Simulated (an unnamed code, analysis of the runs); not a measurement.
# Scatterers in a linear Bi chain, part 2 of 3

Aim: how strongly do single defects scatter electrons in this chain?

unnamed code; DFT PBE, plane waves, PAW; relaxation of a chain's period (the session's first sound run).

So far. Step 2 (The relaxed wire): The cell's length comes to 2.855 Å with no moment. Step 3 (Bands of the perfect wire): At the computed energy nearest the Fermi level there are 3 channels a spin, and the thermal average gives 3.00 G₀.

### Step 4. Transmission between the leads

This step: DFT PBE, plane waves, PAW; transmission of a junction in a chain (unnamed code).

System of this step: linear Bi chain, one atom moved sideways, not relaxed. The cell holds 12 atoms: 12 Bi. Its edges and angles: a = 7.500 Å, b = 7.500 Å, c = 34.261 Å, α = 90.0°, β = 90.0°, γ = 90.0°. Regions: held atoms, 8 atoms (8 Bi); free atoms, 4 atoms (4 Bi). Vacuum lies along a and b. The structure's axis is c.

The cell is now read as a scatterer between two semi-infinite leads, named by two sites one period apart. The scattering states in its self-consistent potential are matched to the leads' states at each energy. One point across is taken, as for a wire in vacuum.

input.yaml

```yaml
crystal:
  lattice:
    - [7.5, 0.0, 0.0]
    - [0.0, 7.5, 0.0]
    - [0.0, 0.0, 34.2608875172]
  atoms:
    - { symbol: Bi, position: [0.5, 0.5, 0.0] }
    - { symbol: Bi, position: [0.5, 0.5, 0.083333333] }
    - { symbol: Bi, position: [0.5, 0.5, 0.166666667] }
    - { symbol: Bi, position: [0.5, 0.5, 0.25] }
    - { symbol: Bi, position: [0.5, 0.5, 0.333333333] }
    - { symbol: Bi, position: [0.5, 0.5, 0.416666667] }
    - { symbol: Bi, position: [0.66, 0.5, 0.5] }
    - { symbol: Bi, position: [0.5, 0.5, 0.583333333] }
    - { symbol: Bi, position: [0.5, 0.5, 0.666666667] }
    - { symbol: Bi, position: [0.5, 0.5, 0.75] }
    - { symbol: Bi, position: [0.5, 0.5, 0.833333333] }
    - { symbol: Bi, position: [0.5, 0.5, 0.916666667] }
kpoints:
  mp_grid: { grid: [1, 1, 4] }
scf:
  occupations: { method: fermi_dirac, width: 0.05 }
hamiltonian:
  xc: pbe
output:
  transmission:
    e_range: [-2, 2]
    de: 0.035
    kmesh: [1, 1]
    reduced_basis: true
    leads: [[11, 0]]
  dos: { projected: true, e_range: [-4, 3] }
  write_potential: true
  write_density: true
  volumetric_format: npy
  elf: true
```

Started as:

```sh
$ dft run input.yaml --threads 4 --pin off --max-ram 8192MiB --backend cpu --events-out ev --progress --plain --runs-dir out
```

Numbers of over 12 decimals in the logs are rounded to 6 here.

Output:

```text
[...]
Crystal: 12 atoms, lattice volume = 1927.175 Å³
Basis set: ecut = 420 eV, 37683 PW (Γ)
Bands: 108, of which v1, the nominal top of the filled ones, is band 90 counted from 1 (89 counted from 0)
Symmetry: 4 space group operations
[...]
k-points: 3 of 4
[...]
SCF iter   1: F=—  HF=-148744.518268 eV  |F-HF|=—  |Δ(HF+E_count)|=         —  Δρ=1.74e-3  dr2=2.17e-1  ethr=1.77e-3  ⟨swp⟩=6.3  Hψ=1165  notcnv=0
[...]
SCF iter   8: F=-148744.502793 eV  HF=-148744.502793 eV  |F-HF|=3.58e-9  |Δ(HF+E_count)|=   1.16e-8  Δρ=5.22e-7  dr2=1.16e-8  ethr=5.56e-11  ⟨swp⟩=11.7  Hψ=991  notcnv=0
SCF 1 converged in 8 iterations: F = -148744.502793 eV  dr2 = 1.16e-8
[...]
transmission: 43 of 258 steps passed
transmission: 86 of 258 steps passed
[...]
transmission: 258 of 258 steps passed
WARN: The output density's exchange-correlation potential varies sharply where the density is thin. Do not read a vacuum level from v_tot or v_xc, or from such a field of the output density. On a cell that repeats whose density bears no net charge and no dipole along the vacuum's axis use v_es (v_loc + v_h of the components); under efield.dipole_correction with no amplitude use v_es + v_field, which holds any externa [...]
SCF converged after 8 iterations
Free energy (F): -148744.502793 eV
[...]
Internal energy: -148744.407297 eV  (E = F + TS)
E sigma→0 (E₀):  -148744.455045 eV
Entropy (-TS):   -0.095496 eV (-7.958 meV/atom)
Fermi energy:    -1.413062 eV
[...]
--- Band table (eV) ---
  k-point 0: bands = [... 86 lower, -2.0237, -1.6641, -1.6592, -1.5374, -1.4224, -1.1164, -0.8888, -0.8858, ... 14 higher]
  k-point 1: bands = [... 86 lower, -1.8529, -1.8417, -1.7301, -1.4702, -1.2805, -1.1365, -1.0623, -0.7369, ... 14 higher]
  k-point 2: bands = [... 86 lower, -1.9856, -1.9844, -1.5736, -1.4870, -1.2863, -1.2514, -0.7948, -0.7832, ... 14 higher]
--- Transmission ---
  basis      : 497 plane waves across, 43 finite elements along
  points     : 1, standing for a mesh of 1 x 1
[...]
crystal 0  : Bi1, at the sites [11, 0], period 2.8551 Å, over 31.41 Å; its Hamiltonian steps by up to 17.5 meV
[...]
filled         : 0.9 meV over the level at which it is neutral
    channels       : 3.000000e0 a spin
[...]
junction   : crystal 0 to crystal 0, 1.43 to 32.83 Å
    transmission   : 2.749661e0 a spin
    error estimate : 4.289335e-4 a spin from the reduction of the transverse basis, at the most 1.132660e-3 at -1.405000 eV
    conductance    : 3.7833e14 S/m² at 300 K (3.7830e14 on every other energy)
    error estimate : 0.0 % from the energy spacing and 0.0 % from band edges of the leads and from resonances (wavevectors taken as independent; lower de), 0.0 % from the reduction of the transverse basis, 0.2 % from the steps of its leads' Hamiltonians or their offsets (lay more layers), 0.0 % from the distance to neutral
    resistance     : 2.2330e-4 Ω µm² beyond half of each lead's own
```

It took 49 s on 4 threads of Arm Neoverse V2, shared host; peak memory 2.5 GiB.

This step gave:

- energy at zero smearing: -148744.4550 eV
- transmission at the energy nearest the Fermi level, one spin: 2.750
- step of the lead's Hamiltonian: 17.5 meV
- conductance of the junction: 2.747 G₀

The transmission, one spin by energy, zero at the Fermi level:

```csv
energy (eV),"transmission, one spin"
-2.000,0.649
-1.895,0.677
-1.790,0.710
-1.685,0.756
-1.615,0.802
-1.510,1.02
-1.405,1.23
-1.300,1.40
-1.195,1.58
-1.090,1.78
-0.985,1.96
-0.915,2.06
-0.810,2.20
-0.705,2.32
-0.600,2.45
-0.495,2.55
-0.390,2.64
-0.285,2.70
-0.215,2.73
-0.110,2.75
-0.075,2.75
-0.005,2.75
0.100,2.72
0.205,2.68
0.310,2.61
0.415,2.53
0.485,2.47
0.590,2.39
0.695,2.30
0.800,2.22
0.905,2.15
1.010,2.07
1.115,2.00
1.185,1.94
1.290,1.85
1.395,1.76
1.500,1.65
1.605,1.52
1.710,1.38
1.815,1.17
1.885,0.990
```

The open channels of the lead, one spin by energy, zero at the Fermi level:

```csv
energy (eV),"open channels of the lead, one spin"
-2.00,1
-1.90,1
-1.79,1
-1.69,1
-1.58,1
-1.48,3
-1.37,3
-1.23,3
-1.12,3
-1.02,3
-0.92,3
-0.81,3
-0.70,3
-0.60,3
-0.49,3
-0.39,3
-0.28,3
-0.18,3
-0.07,3
-0.01,3
0.07,3
0.17,3
0.28,3
0.38,3
0.48,3
0.59,3
0.69,3
0.80,3
0.91,3
1.01,3
1.11,3
1.22,3
1.36,3
1.47,3
1.57,3
1.68,3
1.78,3
1.89,1
1.99,1
```

Projected DOS an atom over height of the atomic layer and energy from the Fermi level. Layers: Bi Bi Bi Bi Bi Bi Bi Bi Bi Bi Bi Bi (hydrogen named only where alone); broadened by a Gaussian of 0.15 eV, since few k-points sample the long cell.

Ten even steps from '_' (0.04 states/eV) to '@' (2.55 states/eV), each cell a mean:
```
------==++------++==----
==--::--====--====--::--
------::----==----::----
::--==::--======--::==--
--::----::--++--::----::
--------::--**--::------
::==::==::==++==::==::==
--==--==--==##==--==--==
++--====--++##++--====--
====++--==**++**==--++==
****++++%%##==##%%++++**
%%%%@@@@@@++==++@@@@@@%%
++++**++==--::--==++**++
____________..__________
____________..__________
..______..........______
________________________
________________________
____..................__
........__________......
::::....__________....::
________________________
```
Columns: height of the atomic layer (Å) from 0 to 31.4; rows upwards: energy from the Fermi level (eV) from -3.98 to 1.47.

Valence density in the ca plane at fractional y = 0.500, with atoms of Bi within 0.2 Å of it. It is the smooth field of the valence electrons, not physical close to the nuclei.

Ten steps, logarithmic in the rise over the least value, from '0' (0.0 e/Å³) to '9' (7.6 e/Å³), each cell a mean:
```
00000000000000000000000000000000000000000000
00000000000000000000000000000000000000000000
00000000000000000000000000000000000000000000
11000000000000000000000000000000000000000000
31100000000000000000000000000000000000000000
42111111111111111111111111111111111111111111
42223332212233321123332211233322122333221223
43346654323466532235665322456643234565432346
33468985334789753357987433589864346898643468
23579996435899864468998534699985347999743589
22479986435899863358998534689974347999643479
12357874334677643346776433477753335787533357
01234443222344432224443222344432223444322234
00112221111222211112222111122221111222111122
00001110000111100001111000011100000111000001
00000000000000000000000000000000000000000000
00000000000000000000000000000000000000000000
00000000000000000000000000000000000000000000
00000000000000000000000000000000000000000000
00000000000000000000000000000000000000000000
```
Columns run along c (16.0 Å, from fractional 0.53 to 1.00 of the cell), rows up along a (7.5 Å). Atoms in or near the plane, at fractional coordinates: Bi at (0.58, 0.50), Bi at (0.67, 0.50), Bi at (0.75, 0.50), Bi at (0.83, 0.50), Bi at (0.92, 0.50).

ELF in the ca plane at fractional y = 0.500, with atoms of Bi within 0.2 Å of it. It is the smooth field of the valence electrons, not physical close to the nuclei.

Ten even steps from '0' (0.00) to '9' (0.56), each cell a mean:
```
21000000000000000000000000000000000000000000
53100000000000000000000000000000000000000000
74211111111111111112222111112211111222111112
86323444333444432234554333344433234455432344
86445777655677654457887545677765456787654567
76567888777899876679998766889986568999866789
76677888878888887788888877888887678888876788
66677777777777777777777777777777677777776777
66774357667633676676336766753476667434766774
77752326667423376673324766623256666232666651
67762137667521476674125766731266666313766662
57886677667766776677667766776677667656766776
47888888767888876688888767788887678888876788
35899998667999976689999766899987678999876789
13689997556899864468998655789875457898755678
02457765434566543346766433456653335676533456
00123432222333221123333211233322122333221223
00000010000111000001111000011100000111000001
00000000000000000000000000000000000000000000
00000000000000000000000000000000000000000000
```
Columns run along c (16.0 Å, from fractional 0.53 to 1.00 of the cell), rows up along a (7.5 Å). Atoms in or near the plane, at fractional coordinates: Bi at (0.58, 0.50), Bi at (0.67, 0.50), Bi at (0.75, 0.50), Bi at (0.83, 0.50), Bi at (0.92, 0.50).

Electrostatic potential energy in the ca plane at fractional y = 0.500, with atoms of Bi within 0.2 Å of it. With pseudopotentials it is smooth inside the atoms' cores, unlike the true potential.

Values in eV, 11 rows by 16 columns, each cell a mean:
```
  3   3   3   3   3   3   3   3   3   3   3   3   3   3   3   3
  2   3   3   3   3   3   3   3   3   3   3   3   3   3   3   3
 -1   2   2   3   2   2   3   2   2   2   2   2   2   2   3   2
 -5  -5  -4   1  -6  -3   0  -6  -1  -1  -6   0  -2  -6   0  -3
 -6 -45 -39  -7 -54 -29 -11 -59 -19 -17 -60 -12 -26 -56  -7 -36
 -4 -71 -62 -12 -81 -48 -19 -88 -34 -31 -89 -22 -45 -84 -13 -59
  0 -29 -25  -4 -35 -18  -7 -38 -12 -11 -39  -7 -16 -36  -5 -23
  2  -1  -1   1  -2   0   1  -2   1   1  -2   1   0  -2   1  -1
  3   2   3   3   2   3   3   2   3   3   2   3   3   2   3   3
  3   3   3   3   3   3   3   3   3   3   3   3   3   3   3   3
  3   3   3   3   3   3   3   3   3   3   3   3   3   3   3   3
```
Columns run along c (16.0 Å, from fractional 0.53 to 1.00 of the cell; values clipped at the 3rd and 97th percentile), rows up along a (7.5 Å). Atoms in or near the plane, at fractional coordinates: Bi at (0.58, 0.50), Bi at (0.67, 0.50), Bi at (0.75, 0.50), Bi at (0.83, 0.50), Bi at (0.92, 0.50).

By hand: the program gives 3.7833 × 10^14 S/m² over the cell's cross-section of 56.25 Å² = 5.625 × 10^-19 m², so one cell conducts 2.128 × 10^-4 S. Divided by G0 = 2e²/h = 7.748 × 10^-5 S this is 2.75 G0, a resistance of 4.70 kΩ.

The conductance is 2.75 G₀, with 3 channels a spin open in the lead. The lead's Hamiltonian steps by 17.5 meV, which the program lets pass, though it counts in the error estimate.

### Step 5. Landauer integrals

This step: Landauer integrals over the computed T(E), interpolated linearly between its energies (analysis of the runs above).

Conductance and thermopower are moments of T(E) over the thermal window; sliding the window along E stands for a gate that leaves T(E) rigid.

Numbers from this step:

```
conductance at 300 K, interpolated from T(E) : 2.746 G₀
thermopower at 300 K                         : 0.3564 μV/K
Lorenz number over L0                        : 0.9966
```

T(E) held rigid; rough near sharp steps of T(E). Table of conductance at 300 K by shift of the leads' level:

```csv
shift of the leads' level (eV),conductance at 300 K (G₀)
-1.65,0.784
-1.55,0.925
-1.45,1.14
-1.40,1.23
-1.30,1.40
-1.20,1.58
-1.10,1.76
-1.05,1.85
-0.95,2.01
-0.85,2.14
-0.75,2.27
-0.65,2.39
-0.60,2.44
-0.50,2.55
-0.40,2.63
-0.30,2.69
-0.20,2.73
-0.15,2.74
-0.05,2.75
0.05,2.74
0.15,2.70
0.20,2.68
0.30,2.61
0.40,2.54
0.50,2.46
0.60,2.38
0.65,2.34
0.75,2.26
0.85,2.19
0.95,2.12
1.05,2.05
1.10,2.01
1.20,1.93
1.30,1.84
1.40,1.75
1.45,1.70
1.55,1.59
1.65,1.46
```

T(E) held rigid; rough near sharp steps of T(E). Table of thermopower at 300 K by shift of the leads' level:

shift of the leads' level (eV), thermopower at 300 K (μV/K) and a bar from the least value:
```
    -1.65       -7.8 ###########
    -1.55      -15.8 
    -1.45      -12.7 ####
    -1.40      -10.6 #######
    -1.30       -8.8 #########
    -1.20       -8.6 ##########
    -1.10       -7.5 ###########
    -1.05       -6.8 ############
    -0.95       -5.3 ##############
    -0.85       -4.4 ###############
    -0.75       -3.9 ################
    -0.65       -3.5 ################
    -0.60       -3.3 #################
    -0.50       -2.7 #################
    -0.40       -2.0 ##################
    -0.30       -1.4 ###################
    -0.20       -0.8 ####################
    -0.15       -0.5 ####################
    -0.05        0.1 #####################
     0.05        0.7 ######################
     0.15        1.2 #######################
     0.20        1.5 #######################
     0.30        1.9 ########################
     0.40        2.2 ########################
     0.50        2.4 ########################
     0.60        2.5 ########################
     0.65        2.5 ########################
     0.75        2.4 ########################
     0.85        2.4 ########################
     0.95        2.4 ########################
     1.05        2.6 ########################
     1.10        2.7 #########################
     1.20        3.1 #########################
     1.30        3.6 ##########################
     1.40        4.2 ###########################
     1.45        4.5 ###########################
     1.55        5.4 ############################
     1.65        6.8 ##############################
```

The two levels move by half the bias each and T(E) is held rigid. The current from the zero-bias T(E) by bias:

```csv
bias (V),current from the zero-bias T(E) (μA)
0.000,0
0.100,21.3
0.200,42.5
0.300,63.6
0.400,84.7
0.500,106
0.600,126
0.700,147
0.800,167
0.900,187
1.000,206
1.100,225
1.200,244
1.300,263
1.400,281
1.500,299
1.600,316
1.700,333
1.800,349
1.900,366
2.000,381
```

By hand, Mott's formula: S = −(π²k²T/3e) d ln T/dE, and π²k²T/3e = 7.33 μV/K × eV at 300 K. The computed T is 2.75 at -0.075 eV and 2.74 at +0.065 eV, so d ln T/dE ≈ -0.0448 per eV and S ≈ 0.329 μV/K, against 0.356 from the integrals.

The thermopower is 0.356 μV/K. The Lorenz ratio is 1.00, where the Wiedemann-Franz law gives 1. Moving the level by up to 0.1 eV either way gives -0.23 to 0.94 μV/K.

[end of part 2 of 3]

[Logs are printed without paths, hosts, clocks, repeated set-up lines and the standing remarks that a program may print on its own settings, such as how far it seeks lower states.]

[Hosts, paths, dates, database ids (printed as entryN), source tags and the programs' standing remarks are cut or masked in the printed files.]
